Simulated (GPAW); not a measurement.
# Magnetic state of Co2 Ta6 Co2 110 from several starts

Aim: find out whether Co2 Ta6 Co2 110 carries moments, and which collinear order costs least.

Method: PBE; plane waves with GPAW's PAW setups, scalar-relativistic, in GPAW 26.7.0.

## (1) Starting point

The cell holds 10 atoms: 4 Co and 6 Ta. Its edges and angles: a = 2.860 Å, b = 2.860 Å, c = 30.316 Å, α = 90.0°, β = 90.0°, γ = 109.5°. ideal sites on the substrate's mesh, layer spacings from atomic volumes, unrelaxed, 12 A of vacuum. Vacuum lies along c.

## (2) Start 1: ferro ++++

The parallel start comes first: it fits the smallest cell, keeps the most symmetry and shows whether parallel moments form.

order1.py reads:

```python
import json
import numpy as np
from ase import Atoms
from ase.parallel import paropen, parprint
from gpaw import GPAW

atoms = Atoms(['Co', 'Co', 'Ta', 'Ta', 'Ta', 'Ta', 'Ta', 'Ta', 'Co', 'Co'],
    cell=[[1.6515, -2.335574, 0.0],
         [1.6515, 2.335574, 0.0],
         [0.0, 0.0, 30.316395]],
    scaled_positions=[[0.0, 0.0, 0.197913],
         [0.5, 0.5, 0.245374],
         [0.0, 0.0, 0.307588],
         [0.5, 0.5, 0.384553],
         [0.0, 0.0, 0.461518],
         [0.5, 0.5, 0.538482],
         [0.0, 0.0, 0.615447],
         [0.5, 0.5, 0.692412],
         [0.0, 0.0, 0.754626],
         [0.5, 0.5, 0.802087]],
    pbc=True,
    magmoms=[1.8, 1.8, 0.0, 0.0, 0.0, 0.0, 0.0, 0.0, 1.8, 1.8])
atoms.calc = GPAW(mode={'name': 'pw', 'ecut': 450},
    xc='PBE',
    kpts={'size': (20, 20, 1), 'gamma': True},
    occupations={'name': 'fermi-dirac', 'width': 0.05},
    convergence={'density': 1e-05, 'energy': 1e-05},
    maxiter=200,
    mixer={'name': 'pulay', 'beta': 0.03, 'nmaxold': 8, 'weight': 100},
    symmetry={'tolerance': 1e-4},
    txt='order1.txt')
e = atoms.get_potential_energy(force_consistent=True)
res = {'free_energy': e, 'energy_sigma0': atoms.get_potential_energy(), 'fermi_energy': atoms.calc.get_fermi_level()}
res['moments'] = atoms.get_magnetic_moments().tolist()
res['total'] = atoms.get_magnetic_moment()
parprint('site moments (muB):', np.round(res['moments'], 3))
parprint(f"total moment: {res['total']:.3f} muB")
parprint(f'free energy: {e:.6f} eV')
atoms.calc.write('order1.gpw')
with paropen('results.json', 'w') as f:
    json.dump(res, f)
```

Run with:

```console
$ OMP_NUM_THREADS=1 mpirun -n 8 gpaw python order1.py > order1.log
```

Numbers of over 12 decimals in the logs are rounded to 6 here.

What it wrote:

```text
site moments (muB): [1.947e+00 1.432e+00 6.000e-03 1.000e-03 3.000e-03 3.000e-03 1.000e-03
 6.000e-03 1.432e+00 1.947e+00]
total moment: 6.771 muB
free energy: -88.071057 eV

--- order1.txt ---
Input parameters:
  mode=PW(ecut=450),
  convergence={'density': 1e-05, 'energy': 1e-05},
  kpts=MonkhorstPack(size=(20, 20, 1), gamma=True),
  maxiter=200,
  mixer=Pulay(name='pulay', nmaxold=8, beta=0.03, weight=100, sigma=0.015, g_ss=None),
  occupations=Occupations(name='fermi-dirac', width=0.05),
  symmetry=Symmetry(tolerance=0.0001),
  xc=XC(name='PBE')

Diagonalizing LCAO Hamiltonian
Converting LCAO to pw mode

           Co

       Co

           Ta

       Ta

           Ta

       Ta

           Ta

       Ta

           Co

       Co

Atoms  # Å, Bohr magnetons
|   | symbol |        x |        y |         z |    initial magnetic moments |
|---|--------|----------|----------|-----------|-----------------------------|
| 0 |     Co | 0.000000 | 0.000000 |  6.000009 | ( 0.0000,  0.0000,  1.8000) |
| 1 |     Co | 1.651500 | 0.000000 |  7.438855 | ( 0.0000,  0.0000,  1.8000) |
| 2 |     Ta | 0.000000 | 0.000000 |  9.324959 | ( 0.0000,  0.0000,  0.0000) |
| 3 |     Ta | 1.651500 | 0.000000 | 11.658261 | ( 0.0000,  0.0000,  0.0000) |
| 4 |     Ta | 0.000000 | 0.000000 | 13.991562 | ( 0.0000,  0.0000,  0.0000) |
| 5 |     Ta | 1.651500 | 0.000000 | 16.324833 | ( 0.0000,  0.0000,  0.0000) |
| 6 |     Ta | 0.000000 | 0.000000 | 18.658134 | ( 0.0000,  0.0000,  0.0000) |
| 7 |     Ta | 1.651500 | 0.000000 | 20.991436 | ( 0.0000,  0.0000,  0.0000) |
| 8 |     Co | 0.000000 | 0.000000 | 22.877540 | ( 0.0000,  0.0000,  1.8000) |
| 9 |     Co | 1.651500 | 0.000000 | 24.316386 | ( 0.0000,  0.0000,  1.8000) |

Unit cell  # Å
| periodic |        x |         y |         z |   lengths |     angles |
|----------|----------|-----------|-----------|-----------|------------|
|      yes | 1.651500 | -2.335574 |  0.000000 |  2.860482 |  90.000000 |
|      yes | 1.651500 |  2.335574 |  0.000000 |  2.860482 |  90.000000 |
|      yes | 0.000000 |  0.000000 | 30.316395 | 30.316395 | 109.471228 |

Number of symmetries: 4

BZ-sampling:
  Number of BZ points: 400
  Number of IBZ points: 111

  Monkhorst-Pack size: [20, 20, 1]
  Monkhorst-Pack shift: [0.025, 0.025, 0.0]

K-points  # in reciprocal-cell coordinates
|     |                                coordinates |     weight |
|-----|--------------------------------------------|------------|
|   0 | ( -0.00000000,  -0.00000000,   0.00000000) | 0.00250000 |
|   1 | (  0.05000000,  -0.05000000,   0.00000000) | 0.00500000 |
|   2 | (  0.05000000,  -0.00000000,   0.00000000) | 0.01000000 |
|   3 | (  0.05000000,   0.05000000,   0.00000000) | 0.00500000 |
|   4 | (  0.10000000,  -0.10000000,   0.00000000) | 0.00500000 |
|   5 | (  0.10000000,  -0.05000000,   0.00000000) | 0.01000000 |
|   6 | (  0.10000000,  -0.00000000,   0.00000000) | 0.01000000 |
|   7 | (  0.10000000,   0.05000000,   0.00000000) | 0.01000000 |
|   8 | (  0.10000000,   0.10000000,   0.00000000) | 0.00500000 |
|   9 | (  0.15000000,  -0.15000000,   0.00000000) | 0.00500000 |
| ... |                                            |            |
| 110 | (  0.50000000,   0.50000000,   0.00000000) | 0.00250000 |

Plane wave coefficients: 5142
Cutoff: 450.000000 eV

Spin-components: 2 (collinear spins)
Bands:           77
Projectors:      60
Spin-degeneracy: 1
Datatype:        complex128

Parallelization:
  kpt:    8
  domain: 1
  band:   1

Density:
  Valence electrons: 114.0
  Components: 2
  Grid points: [ 14  14 150]
  Charge: 0.0  # |e|

Potential:
  Grid points: [ 14  14 150]

species:
  Co:
    name:    Cobalt
    Z:       27.0
    valence: 9
    core:    18
    charge:  0.0  # [|e|]
    compensation charges:
      type: gauss
      rc: 0.32  # [Å]
      lmax: 2
    cutoffs:
      filter: 1.87  # [Å]
      core: 2.55  # [Å]
    projectors
    | kind |    occ | energy [eV] | rcut [Å] |
    |------|--------|-------------|----------|
    |   4s |  2.000 |      -5.469 |    1.005 |
    |   4p |  0.000 |      -1.277 |    1.058 |
    |   3d |  7.000 |      -8.205 |    1.005 |
    |    s |        |      21.742 |    1.005 |
    |    p |        |      25.934 |    1.058 |
    |    d |        |      19.007 |    1.005 |

    Using partial waves for Co as LCAO basis

  Ta:
    name:    Tantalum
    Z:       73.0
    valence: 13
    core:    60
    charge:  0.0  # [|e|]
    compensation charges:
      type: gauss
      rc: 0.42  # [Å]
      lmax: 2
    cutoffs:
      filter: 2.36  # [Å]
      core: 3.45  # [Å]
    projectors
    | kind |    occ | energy [eV] | rcut [Å] |
    |------|--------|-------------|----------|
    |   5s |  2.000 |     -72.790 |    1.365 |
    |   6s |  2.000 |      -5.429 |    1.365 |
    |   5p |  6.000 |     -39.427 |    1.349 |
    |   6p |  0.000 |      -1.396 |    1.349 |
    |   5d |  3.000 |      -3.603 |    1.307 |
    |    d |        |      23.609 |    1.307 |

    Using partial waves for Ta as LCAO basis

Reference energy: -2696645.488028  # eV

eigensolver:
  PPCG
  Converge bands: occupied
  niter=2

density mixing:
  Pulay-Mixer
  Linear mixing parameters: 0.03
  Old densities: 8
  Fourier metric: weight=100, sigma=0.015

occupation numbers:
  Fermi-Dirac:
    width: 0.0500  # eV

poisson solver:
  ecut: 3600.000000  # eV

xc functional:
  name: PBE with 2 nearest neighbor stencil

convergence criteria:
- Maximum integral of absolute [dens]ity change: 1e-05 electrons / valence electron
- Maximum [total energy] change in last 3 cyles: 1e-05 eV / valence electron
- Maximum integral of absolute [eigenst]ate change: 4e-08 eV^2 / valence electron
maximum number of iterations: 200

SCF iterations
|iter     |      energy | eigst |  dens |  magmom |
|---------|-------------|-------|-------|---------|
|iter:   1|       0s |  -90.285306 | +0.23 |       |  +7.2123|
|iter:   2|      17s |  -89.727549 | -1.37 | -1.07 |  +7.1850|
|iter:   3|      34s |  -89.754063 | -2.22 | -1.12 |  +7.1650|
|iter:   4|      51s |  -89.244894 | -2.21 | -1.16 |  +7.1473|
|iter:   5|      68s |  -88.528699 | -1.84 | -1.16 |  +7.0879|
|iter:   6|      85s |  -88.050066 | -1.43 | -1.28 |  +6.9952|
|iter:   7|     102s |  -88.097599 | -2.65 | -1.41 |  +6.9868|
|iter:   8|     118s |  -88.000442 | -3.00 | -1.36 |  +6.9729|
|iter:   9|     135s |  -88.000072 | -1.68 | -1.43 |  +6.8723|
|iter:  10|     151s |  -87.887489 | -2.14 | -1.61 |  +6.8929|
[... 43 iterations left out ...]
|iter:  54|     852s |  -88.017052c| -7.93c| -4.53 |  +6.7713|
|iter:  55|     859s |  -88.017056c| -8.25c| -4.58 |  +6.7713|
|iter:  56|     867s |  -88.017060c| -8.08c| -4.61 |  +6.7712|
|iter:  57|     877s |  -88.017077c| -7.48c| -4.68 |  +6.7711|
|iter:  58|     885s |  -88.017082c| -7.91c| -4.73 |  +6.7710|
|iter:  59|     892s |  -88.017087c| -8.02c| -4.82 |  +6.7710|
|iter:  60|     900s |  -88.017092c| -8.12c| -4.87 |  +6.7709|
|iter:  61|     907s |  -88.017094c| -8.45c| -4.93 |  +6.7709|
|iter:  62|     915s |  -88.017089c| -8.26c| -4.95 |  +6.7708|
|iter:  63|     923s |  -88.017089c| -8.93c| -5.08c|  +6.7708|

Converged in 63 steps
Energy contributions relative to reference atoms: (reference = -2696645.488028)

Energy contributions:
  Kinetic:          92.418902
  Coulomb:         -88.299503
  Zero:             -0.556518
  External:          0.000000
  Xc:              -91.526003
  Entropy:          -0.107936
  Spinorbit:         0.000000
  ----------------------------
  Free energy:     -88.071057
  Extrapolated:    -88.017089

dipole moment: (-53.382102, -0.000000, -0.000173)  # |e|*Ang

Total magnetic moment: (0.000000, 0.000000, 6.770763)

Local magnetic moments
|        x |        y |        z |
|----------|----------|----------|
| 0.000000 | 0.000000 | 1.947442 |  # Co   0
| 0.000000 | 0.000000 | 1.431818 |  # Co   1
| 0.000000 | 0.000000 | 0.006225 |  # Ta   2
| 0.000000 | 0.000000 | 0.000768 |  # Ta   3
| 0.000000 | 0.000000 | 0.003408 |  # Ta   4
| 0.000000 | 0.000000 | 0.003408 |  # Ta   5
| 0.000000 | 0.000000 | 0.000768 |  # Ta   6
| 0.000000 | 0.000000 | 0.006225 |  # Ta   7
| 0.000000 | 0.000000 | 1.431818 |  # Co   8
| 0.000000 | 0.000000 | 1.947442 |  # Co   9

Fermi level: 6.038
Eigenvalues  # (at kpt = [-0.000, -0.000, 0.000])
| band index |      eig [eV] | occ [0-1] |      eig [eV] | occ [0-1] |
|------------|---------------|-----------|---------------|-----------|
|          0 |       -61.175 |     1.000 |       -61.171 |     1.000 |
|        ... |               |           |               |           |
|         47 |         4.256 |     1.000 |         5.733 |     0.998 |
|         48 |         4.477 |     1.000 |         5.750 |     0.997 |
|         49 |         4.479 |     1.000 |         5.934 |     0.889 |
|         50 |         4.598 |     1.000 |         5.934 |     0.889 |
|         51 |         4.841 |     1.000 |         6.020 |     0.588 |
|         52 |         4.855 |     1.000 |         6.061 |     0.385 |
|         53 |         4.858 |     1.000 |         6.129 |     0.139 |
|         54 |         5.225 |     1.000 |         6.225 |     0.023 |
|         55 |         5.384 |     1.000 |         6.243 |     0.016 |
|         56 |         5.434 |     1.000 |         6.255 |     0.013 |
|         57 |         5.698 |     0.999 |         6.351 |     0.002 |
|         58 |         6.196 |     0.040 |         6.457 |     0.000 |
|         59 |         6.198 |     0.039 |         6.552 |     0.000 |
|         60 |         6.212 |     0.030 |         6.635 |     0.000 |
|         61 |         6.579 |     0.000 |         6.651 |     0.000 |
|         62 |         6.621 |     0.000 |         6.906 |     0.000 |
|        ... |               |           |               |           |
|         76 |         9.931 |     0.000 |        10.052 |     0.000 |

No gap
No difference between direct/indirect transitions
```

It took 16 min on 8 MPI ranks of Arm Neoverse V2, shared host; peak memory 3.4 GiB.

Spin moment in the augmentation sphere by atom:

```tsv
atom	spin moment in the augmentation sphere (μB)
Co1	1.95
Co2	1.43
Ta3	0.01
Ta4	0.00
Ta5	0.00
Ta6	0.00
Ta7	0.00
Ta8	0.01
Co9	1.43
Co10	1.95
```

Numbers from this step:

```yaml
magnetization: 6.771 μB
final_state: ferromagnetic
```

After 63 cycles the largest moment stands at 1.95 μB.

[end of part 1 of 2]

[Logs and program files are shortened in this print: banners, set-up blocks, solver, clock and traceback lines can be left out without a mark of their own.]

[Logs are printed without paths, hosts, clocks, repeated set-up lines and the standing remarks that a program may print on its own settings, such as how far it seeks lower states.]

[Hosts, paths, dates, database ids (printed as entryN), source tags and the programs' standing remarks are cut or masked in the printed files.]

[Where a cell is said to come from a database of computed structures, the database is the Materials Project.]
